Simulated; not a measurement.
## ScCl3 monolayer in a perpendicular field

Aim: how the ScCl3 monolayer screens a field along its normal, and what the field does to its bands. A positive field points along +c.

Main program and level: unnamed code; plane-wave DFT, PBE-D3(BJ), built-in PAW.

### 1. Set-up

The cell holds 8 atoms: 6 Cl and 2 Sc. Cell: a = 6.703 Å, b = 6.702 Å, c = 37.156 Å, α = 90.0°, β = 90.0°, γ = 120.0°. Vacuum lies along c.

### 2. Relaxation

The starting cell is a guess, so the in-plane lattice and the atoms are relaxed first, with the slab cut off from its images along the normal.

File input.yaml:

```yaml
crystal:
  lattice:
    - [6.7025, 0.0, 0.0]
    - [-3.35125, 5.8045352689, 0.0]
    - [0.0, 0.0, 37.1563400016]
  atoms:
    - { symbol: Cl, position: [0.64, 0.0, 0.458871891] }
    - { symbol: Cl, position: [0.0, 0.64, 0.458871891] }
    - { symbol: Cl, position: [0.36, 0.36, 0.458871891] }
    - { symbol: Sc, position: [0.3333333333, 0.6666666667, 0.5] }
    - { symbol: Sc, position: [0.6666666667, 0.3333333333, 0.5] }
    - { symbol: Cl, position: [0.36, 0.0, 0.541128109] }
    - { symbol: Cl, position: [0.0, 0.36, 0.541128109] }
    - { symbol: Cl, position: [0.64, 0.64, 0.541128109] }
  periodic: [true, true, false]
kpoints:
  mp_grid: { grid: [6, 6, 1] }
hamiltonian:
  xc: pbe
  dispersion: d3bj
scf:
  occupations: { method: fermi_dirac, width: 0.05 }
  convergence: { dr2_threshold: 1.0e-09 }
relax:
  f_tol: 0.004
  max_steps: 90
  cell: {}
output:
  write_potential: true
  write_density: true
  volumetric_format: npy
```

The run is started by

```sh
$ dft run input.yaml --threads 2 --pin off --max-ram 3072MiB --backend cpu --events-out ev --progress --plain --runs-dir out
```

Numbers of over 12 decimals in the logs are rounded to 6 here.

The program printed:

```text
Warning: relax.cell: scf.convergence.dr2_threshold = 1e-9 eV is looser than the 4.69296250896e-10 eV advised for a relaxation that steers and ends on the stress (1e-10 eV for each atom of the cell: 8, times the square of relax.cell.stress_2d_tol = 0.05 N/m over 13.1 Å (the atoms' height at the walk's start and 5 Å past either face), 3.830e-2 GPa, over a crystal's default 0.05). What an SCF threshold leaves in a stress goes as its square root, and in the free energy as the threshold itself, and one threshold admits the most on a small cell: [figures from the program's tests cut] Set scf.convergence.dr2_threshold to 4.69296250896e-10 eV or tighter. [rest of the remark cut]
Engine: dft, aarch64-unknown-linux-gnu
Pseudopotentials: kind: paw
Pseudopotential: Cl, paw, valence charge 7, recommended cutoff 420 eV (normal), Cl.paw
Pseudopotential: Sc, paw, valence charge 11, recommended cutoff 420 eV (normal), Sc.paw
Functional definition: PBE
  parameter kappa = 0.804
  parameter beta = 0.066725
  exchange = pbe_x(kappa = kappa, mu = beta*pi^2/3)
  correlation = pbe_c(beta = beta)
Crystal: 8 atoms, lattice volume = 1445.564 Å³
Basis set: ecut = 420 eV, 28277 PW (Γ), exchange–correlation on 90×90×500 points (8 copies of the dense FFT grid, shifted against one another)
Bands: 40, of which v1, the nominal top of the filled ones, is band 32 counted from 1 (31 counted from 0)
Symmetry: 12 space group operations
Space group: P-31m (ITA 162), of the structure as read, at distance tolerance 1.1e-4 Å
k-points: 7 of 36
Non-local potential: Cl, projectors of the file, l = 0: 2, l = 1: 2, l = 2: 2
Non-local potential: Sc, projectors of the file, l = 0: 3, l = 1: 2, l = 2: 3, l = 3: 1
PAW form: soft (Blöchl's): semilocal exchange-correlation on the pseudo side does not see the compensation charge
PAW one-centre angular grid: Cl, 110 points (default); XC on 64 Gauss nodes
PAW one-centre angular grid: Sc, 590 points (default); XC on 64 Gauss nodes
Initial density: superposition of atomic densities (neutral atoms: chi_scale 0, normalization atom), corrected by the library's trained network
Initial wavefunctions: pseudopotential atomic-orbital guess
Functional: x = pbe(κ = 0.804, μ = 0.219515), c = pbe(β = 0.066725)
SCF iter   1: F=—  HF=-10766.062511 eV  |F-HF|=—  |Δ(HF+E_count)|=         —  Δρ=4.52e-4  dr2=5.58e-3  ethr=1.77e-3  ⟨swp⟩=8.4  Hψ=1335  notcnv=0
preconditioner: auto → Resta (q_TF=auto, 1.623 Å⁻¹)  ε∞=1.7  [insulator: Δε(μ)=3.348 eV  Ē_g=7.814 eV  σ=0.050 eV  W_gap=1.00  n_scr=108 (ndim 8)  ℏωp=6.8 eV  f_vac=0.816  D(μ)=0.00/eV (n_scr^D=0)  ε∞_Penn≈1.7  vacuum switching on, ρ_ref=4.4e-3 e/Å³]
SCF iter   2: F=—  HF=-10766.065939 eV  |F-HF|=—  |Δ(HF+E_count)|=   3.43e-3  Δρ=2.79e-4  dr2=2.15e-3  ethr=8.72e-6  ⟨swp⟩=3.6  Hψ=738  notcnv=0  defer=13
SCF iter   3: F=—  HF=-10766.066073 eV  |F-HF|=—  |Δ(HF+E_count)|=   1.34e-4  Δρ=1.36e-4  dr2=1.68e-4  ethr=3.37e-6  ⟨swp⟩=2.1  Hψ=386  notcnv=0  defer=13
SCF iter   4: F=—  HF=-10766.067049 eV  |F-HF|=—  |Δ(HF+E_count)|=   9.76e-4  Δρ=3.51e-5  dr2=1.80e-5  ethr=2.63e-7  ⟨swp⟩=3.3  Hψ=623  notcnv=0  defer=13
SCF iter   5: F=—  HF=-10766.067061 eV  |F-HF|=—  |Δ(HF+E_count)|=   1.25e-5  Δρ=1.06e-5  dr2=1.23e-6  ethr=2.82e-8  ⟨swp⟩=2.6  Hψ=491  notcnv=0  defer=13
SCF iter   6: F=—  HF=-10766.066807 eV  |F-HF|=—  |Δ(HF+E_count)|=   2.55e-4  Δρ=2.21e-6  dr2=6.35e-8  ethr=1.93e-9  ⟨swp⟩=2.6  Hψ=557  notcnv=0  defer=13
SCF iter   7: F=—  HF=-10766.066807 eV  |F-HF|=—  |Δ(HF+E_count)|=   9.89e-9  Δρ=7.02e-7  dr2=5.44e-9  ethr=9.93e-11  ⟨swp⟩=2.7  Hψ=555  notcnv=0  defer=13
SCF iter   8: F=-10766.066807 eV  HF=-10766.066807 eV  |F-HF|=3.01e-9  |Δ(HF+E_count)|=   3.08e-9  Δρ=2.68e-7  dr2=5.93e-10  ethr=1.56e-12  ⟨swp⟩=9.1  Hψ=1832  notcnv=0
SCF 1 converged in 8 iterations: F = -10766.066807 eV  dr2 = 5.93e-10
  greatest PAW one-centre occupation: 0.998 electrons in one spin orbital (limit 2), on the Sc atom at site 4 (counted from 0), in its partial waves of l = 0
relax step   1: F+E_penalty+E_count = -10766.06680660 eV  Δ(F+E_penalty+E_count) = +0.000e0 eV  max|allowed force component| = 1.024e0 eV/Å  Δτ_max = 0.0000 Å  P = -3.712 N/m  Ω = 1445.564 Å³  fix = [c, alpha, beta]  reactions: c -0.000 N/m  (8 SCF iters, accepted)
Crystal: 8 atoms, lattice volume = 1416.453 Å³
Basis set: ecut = 420 eV, 27641 PW (Γ), exchange–correlation on 90×90×500 points (8 copies of the dense FFT grid, shifted against one another)
Initial density: handed on by an earlier stage of this run
Initial wavefunctions: those handed on with the density
iter 1 solved again at ethr=1.80e-3 eV; its pass at ethr=3.10e-3 eV (dr2=1.15e0 eV) is discarded
SCF iter   1: F=—  HF=-10767.007567 eV  |F-HF|=—  |Δ(HF+E_count)|=         —  Δρ=5.57e-3  dr2=1.27e0  ethr=1.80e-3  ⟨swp⟩=1.3  Hψ=1551  notcnv=0
preconditioner: auto → Resta (q_TF=auto, 1.628 Å⁻¹)  ε∞=1.7  [insulator: Δε(μ)=3.471 eV  Ē_g=8.232 eV  σ=0.050 eV  W_gap=1.00  n_scr=108 (ndim 8)  ℏωp=6.8 eV  f_vac=0.826  D(μ)=0.00/eV (n_scr^D=0)  ε∞_Penn≈1.7  vacuum switching on, ρ_ref=4.9e-3 e/Å³]
SCF iter   2: F=—  HF=-10766.798874 eV  |F-HF|=—  |Δ(HF+E_count)|=   2.09e-1  Δρ=3.54e-3  dr2=3.21e-1  ethr=1.80e-3  ⟨swp⟩=3.9  Hψ=683  notcnv=0
SCF iter   3: F=—  HF=-10766.720900 eV  |F-HF|=—  |Δ(HF+E_count)|=   7.80e-2  Δρ=1.08e-3  dr2=1.18e-2  ethr=5.01e-4  ⟨swp⟩=3.0  Hψ=533  notcnv=0  defer=8
SCF iter   4: F=—  HF=-10766.719066 eV  |F-HF|=—  |Δ(HF+E_count)|=   1.83e-3  Δρ=4.14e-4  dr2=3.06e-3  ethr=1.84e-5  ⟨swp⟩=2.4  Hψ=568  notcnv=0  defer=14
SCF iter   5: F=—  HF=-10766.718349 eV  |F-HF|=—  |Δ(HF+E_count)|=   7.18e-4  Δρ=9.03e-5  dr2=1.16e-4  ethr=4.79e-6  ⟨swp⟩=3.1  Hψ=590  notcnv=0  defer=14
SCF iter   6: F=—  HF=-10766.718335 eV  |F-HF|=—  |Δ(HF+E_count)|=   1.36e-5  Δρ=2.69e-5  dr2=7.95e-6  ethr=1.81e-7  ⟨swp⟩=3.6  Hψ=635  notcnv=0  defer=14
SCF iter   7: F=—  HF=-10766.718380 eV  |F-HF|=—  |Δ(HF+E_count)|=   4.50e-5  Δρ=4.95e-6  dr2=5.33e-7  ethr=1.24e-8  ⟨swp⟩=2.3  Hψ=507  notcnv=0  defer=14
SCF iter   8: F=—  HF=-10766.718114 eV  |F-HF|=—  |Δ(HF+E_count)|=   2.67e-4  Δρ=2.50e-6  dr2=1.29e-7  ethr=8.33e-10  ⟨swp⟩=2.3  Hψ=440  notcnv=0  defer=14
SCF iter   9: F=-10766.718114 eV  HF=-10766.718114 eV  |F-HF|=9.82e-10  |Δ(HF+E_count)|=   1.27e-8  Δρ=2.29e-7  dr2=8.64e-10  ethr=1.56e-12  ⟨swp⟩=9.7  Hψ=2527  notcnv=0
SCF 2 converged in 9 iterations: F = -10766.718114 eV  dr2 = 8.64e-10
[...]
SCF iter   3: F=—  HF=-10766.849260 eV  |F-HF|=—  |Δ(HF+E_count)|=   4.41e-3  Δρ=4.06e-4  dr2=1.87e-3  ethr=3.29e-5  ⟨swp⟩=2.3  Hψ=465  notcnv=0
SCF iter   4: F=—  HF=-10766.848958 eV  |F-HF|=—  |Δ(HF+E_count)|=   3.02e-4  Δρ=8.16e-5  dr2=8.86e-5  ethr=2.93e-6  ⟨swp⟩=3.4  Hψ=578  notcnv=0
SCF iter   5: F=—  HF=-10766.848936 eV  |F-HF|=—  |Δ(HF+E_count)|=   2.16e-5  Δρ=2.29e-5  dr2=1.05e-5  ethr=1.38e-7  ⟨swp⟩=2.7  Hψ=490  notcnv=0
SCF iter   6: F=—  HF=-10766.848930 eV  |F-HF|=—  |Δ(HF+E_count)|=   6.24e-6  Δρ=1.10e-5  dr2=3.67e-6  ethr=1.65e-8  ⟨swp⟩=2.7  Hψ=532  notcnv=0
SCF iter   7: F=—  HF=-10766.848666 eV  |F-HF|=—  |Δ(HF+E_count)|=   2.64e-4  Δρ=2.65e-6  dr2=2.12e-7  ethr=5.74e-9  ⟨swp⟩=2.3  Hψ=411  notcnv=0
SCF iter   8: F=-10766.848666 eV  HF=-10766.848666 eV  |F-HF|=1.82e-9  |Δ(HF+E_count)|=   3.28e-8  Δρ=2.91e-7  dr2=5.84e-10  ethr=1.56e-12  ⟨swp⟩=10.0  Hψ=2460  notcnv=0
SCF 3 converged in 8 iterations: F = -10766.848666 eV  dr2 = 5.84e-10
relax step   3: F+E_penalty+E_count = -10766.84866641 eV  Δ(F+E_penalty+E_count) = -1.306e-1 eV  max|allowed force component| = 3.939e-2 eV/Å  Δτ_max = 0.0741 Å  P = -0.872 N/m  Ω = 1374.422 Å³  energy of the carried Pulay correction = +4.503e-4 eV  fix = [c, alpha, beta]  reactions: c -0.000 N/m  (8 SCF iters, accepted)
[...]
relax step   4: F+E_penalty+E_count = -10766.89015275 eV  Δ(F+E_penalty+E_count) = -4.149e-2 eV  max|allowed force component| = 5.014e-2 eV/Å  Δτ_max = 0.0311 Å  P = -0.267 N/m  Ω = 1326.573 Å³  energy of the carried Pulay correction = +7.661e-4 eV  fix = [c, alpha, beta]  reactions: c -0.000 N/m  (8 SCF iters, accepted)
[...]
relax step   5: F+E_penalty+E_count = -10766.89742930 eV  Δ(F+E_penalty+E_count) = -7.277e-3 eV  max|allowed force component| = 1.843e-2 eV/Å  Δτ_max = 0.0292 Å  P = -0.061 N/m  Ω = 1309.772 Å³  energy of the carried Pulay correction = +8.796e-4 eV  fix = [c, alpha, beta]  reactions: c -0.000 N/m  (7 SCF iters, accepted)
[...]
relax step   6: F+E_penalty+E_count = -10766.89805549 eV  Δ(F+E_penalty+E_count) = -6.262e-4 eV  max|allowed force component| = 1.023e-3 eV/Å  Δτ_max = 0.0108 Å  P = -0.009 N/m  Ω = 1305.865 Å³  energy of the carried Pulay correction = +9.063e-4 eV  fix = [c, alpha, beta]  reactions: c -0.000 N/m  (8 SCF iters, accepted)
Initial wavefunctions: pseudopotential atomic-orbital guess (no wavefunctions were taken with the density)
iter 1 solved again at ethr=6.39e-8 eV; its pass at ethr=3.10e-3 eV (dr2=4.09e-5 eV) is discarded
SCF iter   1: F=—  HF=-10766.897482 eV  |F-HF|=—  |Δ(HF+E_count)|=         —  Δρ=3.18e-5  dr2=1.63e-6  ethr=6.39e-8  ⟨swp⟩=5.6  Hψ=2656  notcnv=0
preconditioner: auto → Resta (q_TF=auto, 1.650 Å⁻¹)  ε∞=1.7  [insulator: Δε(μ)=3.866 eV  Ē_g=8.758 eV  σ=0.050 eV  W_gap=1.00  n_scr=108 (ndim 8)  ℏωp=7.1 eV  f_vac=0.820  D(μ)=0.00/eV (n_scr^D=0)  ε∞_Penn≈1.7  vacuum switching on, ρ_ref=5.6e-3 e/Å³]
SCF iter   2: F=—  HF=-10766.897180 eV  |F-HF|=—  |Δ(HF+E_count)|=   3.02e-4  Δρ=1.59e-5  dr2=4.13e-7  ethr=2.55e-9  ⟨swp⟩=2.0  Hψ=504  notcnv=0
SCF iter   3: F=—  HF=-10766.897181 eV  |F-HF|=—  |Δ(HF+E_count)|=   6.71e-7  Δρ=2.11e-6  dr2=8.45e-8  ethr=6.45e-10  ⟨swp⟩=2.0  Hψ=448  notcnv=0
SCF iter   4: F=—  HF=-10766.897181 eV  |F-HF|=—  |Δ(HF+E_count)|=   1.63e-8  Δρ=7.83e-7  dr2=9.20e-9  ethr=1.32e-10  ⟨swp⟩=3.0  Hψ=532  notcnv=0
SCF iter   5: F=-10766.897181 eV  HF=-10766.897181 eV  |F-HF|=5.49e-10  |Δ(HF+E_count)|=  8.77e-10  Δρ=2.28e-7  dr2=2.28e-10  ethr=1.56e-12  ⟨swp⟩=11.4  Hψ=2169  notcnv=0
SCF 7 converged in 5 iterations: F = -10766.897181 eV  dr2 = 2.28e-10
relax step   7: F+E_penalty+E_count = -10766.89718061 eV  Δ(F+E_penalty+E_count) = +8.749e-4 eV  max|allowed force component| = 9.320e-4 eV/Å  Δτ_max = 0.0000 Å  P = -0.009 N/m  Ω = 1305.865 Å³  fix = [c, alpha, beta]  reactions: c -0.000 N/m  stress off target by 9.36e-3 N/m on what of the cell is left free  SCF on the basis re-selected at this cell (its energy is not comparable with the rows above)  (5 SCF iters)
basis re-selected at this cell: Δ(F+E_penalty+E_count) = +8.749e-4 eV, ΔP = -0.000 N/m vs the last step (what re-selecting the basis moved, of the pressure what is left beyond the Pulay correction that the steps carried, after the strain that the cell walked since its last selection, with what the two solves' SCF thresholds leave and, on support functions, any second-order correction that the steps lacked; it is no m [...]
WARN: The output density's exchange-correlation potential varies sharply where the density is thin. Do not read a vacuum level from v_tot or v_xc, or from such a field of the output density. On a cell that repeats whose density bears no net charge and no dipole along the vacuum's axis use v_es (v_loc + v_h of the components); under efield.dipole_correction with no amplitude use v_es + v_field, which holds any externa [...]
SCF converged after 5 iterations
Free energy (F): -10766.897181 eV
Harris-Foulkes:  -10766.897181 eV  (|F-HF|=5.49e-10)
Internal energy: -10766.897181 eV  (E = F + TS)
E sigma→0 (E₀):  -10766.897181 eV
Fermi energy:    -6.230628 eV
--- Per-component energies (eV) ---
  E_band       = -1231.250561
  E_kinetic    = 1488.848287
  E_local      = -86396.814398  (includes V_loc(G=0)·N_el)
  E_nonlocal   = 328.514921
  E_hartree    = 42274.829489
  E_xc         = -853.573721
  E_vxc        = -993.111186  (∫ρ·V_xc dr)
  E_paw        = -5863.554290  (= ΣΔE_a)
  E_vpaw       = -208.347988  (= ΣTr[D̂ρ^β])
  E_aug_tail   = 0.000563  (compensation charges beyond the density's cutoff)
  E_ewald      = 38256.073129
  E_disp       = -1.221162  (pairwise vdW)
  E_smearing   = -0.000000  (= −TS)
  E_closure    = -0.000000  (closes the sum)
  Σ components = -10766.897181   (vs F -10766.897181, Δ=0.00e0)
--- Forces (eV/Å), atoms counted from 1 ---
  atom   1  Cl     0.00049351    -0.00000000     0.00093202
  atom   2  Cl    -0.00024675     0.00042739     0.00093202
  atom   3  Cl    -0.00024675    -0.00042739     0.00093202
  atom   4  Sc    -0.00000000     0.00000000    -0.00000000
  atom   5  Sc    -0.00000000    -0.00000000     0.00000000
  atom   6  Cl    -0.00049351    -0.00000000    -0.00093202
  atom   7  Cl     0.00024675    -0.00042739    -0.00093202
  atom   8  Cl     0.00024675     0.00042739    -0.00093202
  max |Σ_I F_I| component: 3.96e-18 eV/Å
--- 2D stress c σ (N/m, compression-positive) ---
       -0.009357       0.000000      -0.000000
        0.000000      -0.009357       0.000000
       -0.000000       0.000000      -0.000000
  P = ½ c Tr σ = -0.0094 N/m
--- Band table (eV; the first three rows and the last of 7) ---
  k-point 0: bands = [... 28 lower, -8.3254, -8.3254, -8.1583, -8.1583, -3.9650, -3.9650, -3.9418, -3.8904, ... 4 higher]
  k-point 1: bands = [... 28 lower, -8.4136, -8.3459, -8.2990, -8.2017, -4.0763, -4.0274, -3.9509, -3.7442, ... 4 higher]
  k-point 2: bands = [... 28 lower, -8.6115, -8.4107, -8.2642, -8.2046, -4.2033, -4.1727, -3.9207, -3.7913, ... 4 higher]
  k-point 6: bands = [... 28 lower, -8.5651, -8.4597, -8.3060, -8.3060, -4.2769, -4.2769, -3.9970, -3.7725, ... 4 higher]
--- Relaxed structure (6 steps of the walk, 6 accepted, 1 SCFs on fresh bases) ---
  F+E_penalty+E_count = -10766.89718061 eV   max|allowed force component| = 9.320e-4 eV/Å   (the final SCF, on the basis selected at the relaxed cell)
  cell:  # Å, volume = 1305.8646 Å³
    - [6.370409, 0, 0]
    - [-3.185204, 5.516936, 0]
    - [0, 0, 37.1563400016]
  atoms:
    - { symbol: Cl, position: [0.641193, 0, 0.461696] }
    - { symbol: Cl, position: [-1.1102230246251565e-16, 0.641193, 0.461696] }
    - { symbol: Cl, position: [0.358807, 0.358807, 0.461696] }
    - { symbol: Sc, position: [0.333333, 0.666667, 0.5] }
    - { symbol: Sc, position: [0.666667, 0.333333, 0.5] }
    - { symbol: Cl, position: [0.358807, 1.2668096051620083e-18, 0.538304] }
    - { symbol: Cl, position: [2.7755575615628914e-17, 0.358807, 0.538304] }
    - { symbol: Cl, position: [0.641193, 0.641193, 0.538304] }
```

Run time: 89 s. Hardware: 2 threads of Arm Neoverse V2, shared host; peak memory 1.5 GiB.

Relaxation path:

| step | energy less that of the first step (eV) | largest force component (eV/Å) | volume (Å³) |
| --- | --- | --- | --- |
| 1 | 0.0000 | 1.0243 | 1445.56 |
| 2 | -0.6513 | 0.3836 | 1416.45 |
| 3 | -0.7819 | 0.0394 | 1374.42 |
| 4 | -0.8233 | 0.0501 | 1326.57 |
| 5 | -0.8306 | 0.0184 | 1309.77 |
| 6 | -0.8312 | 0.0010 | 1305.86 |
| 7* | -0.8304 | 0.0009 | 1305.86 |

Relaxation steps marked * repeat the geometry before them on a plane-wave basis chosen anew for their cell, so energy and pressure can jump there.

Forces are held to the 12 operations that the run works with; a distortion that breaks them can't arise in this run.

| cell as run | before | after | change |
| --- | --- | --- | --- |
| a (Å) | 6.703 | 6.370 | -5.0 % |
| b (Å) | 6.702 | 6.370 | -5.0 % |

The atoms that moved most (Å, along periodic axes as changes of fractional coordinates times the final cell, across vacuum about the mean position):

| atom | dx | dy | dz | length |
| --- | --- | --- | --- | --- |
| Cl6 | -0.008 | 0.000 | -0.105 | 0.105 |
| Cl7 | 0.004 | -0.007 | -0.105 | 0.105 |
| Cl8 | 0.004 | 0.007 | -0.105 | 0.105 |
| Cl1 | 0.008 | 0.000 | 0.105 | 0.105 |
| Cl3 | -0.004 | -0.007 | 0.105 | 0.105 |
| Cl2 | -0.004 | 0.007 | 0.105 | 0.105 |

This step gave:

* gap on the k-mesh: 3.866 eV

The lattice constant a goes from 6.703 to 6.370 Å.

[end of part 1 of 2]

[Logs are printed without paths, hosts, clocks, repeated set-up lines and the standing remarks that a program may print on its own settings, such as how far it seeks lower states.]

[Hosts, paths, dates, database ids (printed as entryN), source tags and the programs' standing remarks are cut or masked in the printed files.]

[Maps of the electrostatic potential energy from the program leave out the sawtooth potential of an applied field or a dipole correction, so their vacuum need not be flat; planar profiles and work functions include it.]
